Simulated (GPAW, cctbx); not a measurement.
# How far are the atoms of HfCd7 from free atoms?

Aim: compute the bonding part of the density of HfCd7, find which reflections carry it, and see how it biases an ordinary refinement.

The start was made by putting kin elements into a known structure type; the compound need not exist, or be stable, in this form. All numbers below are calculated.

## 1. Find the equilibrium geometry

The density hangs on the geometry, so cell and atoms are relaxed first, with the symmetry held. The cutoff is set higher than for the density because stress converges slowly with plane waves.

Settings: GPAW 26.7.0, PBE, 570 eV, 4×4×4 k-points, Fermi–Dirac width 0.1 eV, BFGS to 0.03 eV/Å.

```text
cell
1.0
     0.000000000    0.000000000    5.019000000
     6.272000000    0.000000000    0.000000000
    -3.136000000    5.431711333    0.000000000
Hf Cd
1 7
Direct
0.500000000 0.000000000 0.000000000
0.000000000 0.666666667 0.333333333
0.000000000 0.681200000 0.840600000
0.000000000 0.159400000 0.840600000
0.000000000 0.159400000 0.318800000
0.500000000 0.499200000 0.998400000
0.500000000 0.499200000 0.500800000
0.500000000 0.001600000 0.500800000
```

```console
$ OMP_NUM_THREADS=1 mpirun -n 4 gpaw python run.py > gpaw.log
```

```text
BFGS:    0      -13.602741        0.443858
BFGS:    1      -13.616118        0.409867
BFGS:    2      -13.693749        0.223555
BFGS:    3      -13.698209        0.248868
...
BFGS:   12      -13.779577        0.075684
BFGS:   13      -13.781704        0.031814
BFGS:   14      -13.782181        0.016065
cell  4.8256 6.4853 6.4853  120.00 90.00 90.00
volume 175.769 A^3, largest force 0.016 eV/A, largest stress 0.09 GPa
```

After 14 steps the volume has changed by +2.8 % and the energy by -0.179 eV; the largest stress left is 0.09 GPa. It took 6.1 min on 4 cores of Arm Neoverse V1 (shared host), peak memory 1.4 GiB.

Relaxed structure: P-6m2 (no. 187), a = 6.4853 Å, b = 6.4853 Å, c = 4.8256 Å, α = 90.00°, β = 90.00°, γ = 120.00°.

```csv
atom,mult.,x,y,z
Hf1,1,0,0,1/2
Cd1,1,2/3,1/3,0
Cd2,3,0.6705,0.8353,0
Cd3,3,0.4987,0.9975,1/2
```

## 2. The all-electron density

X-rays see the whole electron density, so the PAW density is rebuilt with its core regions. Subtracting spherical free atoms from the same code cancels the cores and leaves the deformation density Δρ, the part due to bonding.

Settings: PBE, 450 eV, 5×4×4 k-points (along the axes of the calculation cell), Fermi–Dirac width 0.1 eV; primitive cell of 8 atoms.

```console
$ OMP_NUM_THREADS=1 mpirun -n 4 gpaw python run.py > gpaw.log
```

```text
|iter:   1|       0s |  -14.439129 | -0.49 |       |
|iter:   2|       2s |  -14.160166 | -2.05 | -1.36 |
|iter:   3|       3s |  -13.609268 | -1.83 | -1.41 |
...
|iter:   8|      11s |  -13.555702c| -5.98 | -3.86 |
|iter:   9|      13s |  -13.555709c| -6.90 | -4.26c|
|iter:  10|      15s |  -13.555707c| -7.92c| -4.80c|
```

```text
grid (48, 64, 64)  electrons 408.000  moved by bonding 1.569 e
deformation density beyond 0.5 A of the nuclei: max 0.038, min -0.072 e/A^3
atom        x       y       z   Voronoi charge  moment
Hf1    0.5000  0.0000  0.0000      0.003       0.00
Cd2    0.0000  0.6667  0.3333      0.070       0.00
Cd3    0.0000  0.6705  0.8353     -0.013       0.00
Cd4    0.0000  0.1647  0.8353     -0.013       0.00
Cd5    0.0000  0.1647  0.3295     -0.013       0.00
Cd6    0.5000  0.4987  0.9975     -0.011       0.00
Cd7    0.5000  0.4987  0.5013     -0.011       0.00
Cd8    0.5000  0.0025  0.5013     -0.011       0.00
mean inner potential of superposed free atoms 20.531 V
total magnetic moment 0.000 muB
```

Deformation density in a plane through the shortest contact of the Hf atom at the origin, in 0.01 e/Å³ (clipped at ±99); x from -1.6 to 4.6 Å, y from 2.4 down to -2.4 Å:

```text
 -3  -4  -5  -5  -2   2   3   2   1   0   0   1   1   1   1   1
  1  -2  -3   0   3   4   4   2   2   1   1   1   1   1   1   1
  3   2   2   3   3   3   3   3   3   2   2   1   1   1   1   1
  3   2   1   0   0   0   2   3   4   3   1  -1  -1   0   1   1
  2   0  -3  -1   0  -3  -1   2   4   1  -5  -7  -4  -2   0   1
  2  -1  -3  -2   .   0  -2   2   3  -2  -4   .   0  -5  -1   1
  1  -2   1   .   .  -3  -1   1   3  -3  -4   .   .  -7  -1   2
  0  -2  -1   1   .  -1  -4   0   2  -2  -3   .  -1  -6   1   3
  1  -1  -3  -2   0  -3  -2   1   3   1  -4  -5  -4   1   3   3
  2   1  -1  -2  -3  -1   1   3   3   3   2   2   3   3   4   4
  2   2   1   0   0   1   2   3   3   3   3   2   2   1   1   2
  2   2   2   2   1   1   2   2   3   3   1  -1  -3  -1  -3  -1
  1   2   2   2   1   1   1   1   2   2   0  -4   0  -1  -1  -3
```

Atoms in or within 0.15 Å of the plane: Hf (0.0, 0.0), Cd (3.0, 0.0) Å. Dots mark points within about 0.45 Å of a nucleus; large values next to them are atomic features.

Hardly any net charge crosses the Voronoi midplanes, which need not mean no transfer: free-atom tails already reach into the neighbours' cells. Along the shortest contact from the Hf atom at the map's origin, Hf–Cd at 3.04 Å, Δρ is +0.03 e/Å³ at the midpoint and highest, +0.03, 1.69 Å from Hf (points within 0.5 Å of a nucleus left out): little piles up between the atoms, as is usual in a metallic crystal, which this run finds. At the midpoints of other shortest contacts it is +0.02 (Cd–Cd, 3.06 Å) e/Å³. Point values carry grid noise of about 0.01 e/Å³. The run needed 10 iterations, 24 s.

## 3. From the density to structure factors

The Fourier components of Δρ, added to those of the free atoms, give the static X-ray structure factors; the Mott–Bethe relation turns them into the Fourier components V of the potential that fast electrons feel.

```text
static structure factors of the conventional cell: F in electrons, V (Mott-Bethe) in volts
   h  k  l      d  |F| table  |F| free   |F| DFT   change   |V| free  |V| DFT  change %
   1  0  0  5.6164    25.046    24.998    25.178    0.181     0.842    0.693    -17.6
   0  0  1  4.8256    22.931    22.886    23.072    0.186     0.676    0.563    -16.7
   1  0  1  3.6602    20.851    20.828    20.842    0.014     0.460    0.455     -1.1
   1  1  0  3.2426    22.409    22.395    22.305   -0.090     0.465    0.490      5.3
   2  0  0  2.8082   173.050   172.934   172.608   -0.326     6.604    6.670      1.0
   1  1  1  2.6914    22.017    21.995    21.888   -0.107     0.372    0.392      5.5
   2  0  1  2.4271   286.314   285.949   285.288   -0.661    10.370   10.471      1.0
   0  0  2  2.4128   329.869   329.442   328.576   -0.865    11.926   12.057      1.1
   1  0  2  2.2169    23.279    23.224    23.249    0.025     0.359    0.355     -0.9
   2  1  0  2.1228    18.520    18.464    18.515    0.052     0.178    0.173     -3.2
   2  1  1  1.9431    24.714    24.635    24.690    0.055     0.394    0.389     -1.2
   1  1  2  1.9357    21.436    21.361    21.427    0.066     0.267    0.260     -2.4
   3  0  0  1.8721    22.815    22.738    22.821    0.084     0.383    0.375     -2.0
   2  0  2  1.8301   150.478   150.208   150.212    0.004     4.796    4.796      0.0
```

The largest X-ray change is -0.86 e on 002, 0.3 % of |F|. For electrons V goes as (Z − F)/g², so a change of F counts against Z − F, which is small at low angle and wherever the atoms' terms cancel: |V| of 100 moves by -17.6 % (0.84 to 0.69 V) against +0.7 % in |F|. The tabulated Hartree–Fock atoms differ from the free DFT atoms by up to 0.43 e, so the choice of reference atom matters too.

## 4. Convergence

Cutoff and k-mesh: one is changed at a time, to find what the result needs.

```
         run  ΔF 002 (e)  ΔF 201 (e)  ΔF 200 (e)  q(Cd) (e)  moved (e)  time
450 eV 5×4×4      -0.865      -0.661      -0.326      0.000      1.569  24 s
250 eV 5×4×4      -0.906      -0.696      -0.347     -0.003      1.804  13 s
350 eV 5×4×4      -0.882      -0.675      -0.335     -0.002      1.600  18 s
750 eV 5×4×4      -0.864      -0.660      -0.325     -0.001      1.563  44 s
450 eV 2×2×2      -0.752      -0.650      -0.384     +0.007      1.571  14 s
450 eV 3×2×2      -0.683      -0.677      -0.360     +0.005      1.586  14 s
```

Within 0.02 e of the base on all three: 350 eV 5×4×4 and 750 eV 5×4×4. The largest error, 0.182 e, comes with 450 eV 3×2×2. The moved charge is off by up to 15 % among these runs. Times are from shared hosts.

## 5. What a spherical-atom refinement makes of it

Routine crystallography fits spherical atoms. To see the bias, intensities are simulated from tabulated atoms plus the DFT change ΔF, so that bonding alone can misfit (5904 reflections of the full sphere, merged to the counts below, to 0.5 Å, 1 % proportional noise plus counting noise, assumed isotropic U as listed, Δρ smeared by the mean U) and refined with cctbx over different ranges.

```
                    range  data      R1  GooF  U Hf1 (true 0.0055)  U Cd1 (true 0.0064)  U Cd2 (true 0.0064)  U Cd3 (true 0.0064)  largest shift (Å)  Δρ max, min (e/Å³)
                 all data   623  0.0058  0.93               0.0055               0.0064               0.0064               0.0064             0.0001         0.48, -0.52
 low resolution, d > 0.84   154  0.0042  0.92               0.0054               0.0061               0.0063               0.0064             0.0022         0.24, -0.22
     high order, d < 0.75   416  0.0071  0.94               0.0055               0.0064               0.0064               0.0064             0.0003         0.48, -0.32
occupancies free, d > 0.7   248  0.0044  0.90               0.0054               0.0063               0.0064               0.0064             0.0008         0.22, -0.26
```

With all data GooF is 0.93, so at this noise the bonding hardly shows; the top residual peak lies 1.86 Å from Cd and 1.86 Å from Cd. U of Cd1 is off by -5 % at low resolution and by +0 % from high-order data, where mostly the cores scatter (GooF 0.94). With Hf1 held at 1 and the scale free, the other occupancies refine to Cd1 1.001(0.002), Cd2 1.001(0.001) and Cd3 1.000(0.001), within three s.u. of full.

## 6. Answer

Bonding moves 1.57 e in the primitive cell of HfCd7 and changes the structure factors of the conventional cell in the table above by at most 0.86 e (002, 0.3 %), and among reflections above 2 % of the strongest by up to 0.8 % (001). The shortest bond, Hf–Cd, has Δρ = +0.03 e/Å³ at its midpoint, with no localised bond charge. Within 0.02 e of the base on all three: 350 eV 5×4×4 and 750 eV 5×4×4. The largest error, 0.182 e, comes with 450 eV 3×2×2. The moved charge is off by up to 15 % among these runs. With all data GooF is 0.93, so at this noise the bonding hardly shows. Limits: static density, frozen cores, no spin–orbit coupling.

[Outputs are excerpts: Python notices, other lines and further rows are left out; steps that failed or that the build refused (PBEsol, TPSS) are not shown.]

[Logs are printed without paths, hosts, clocks, repeated set-up lines and the standing remarks that a program may print on its own settings, such as how far it seeks lower states.]
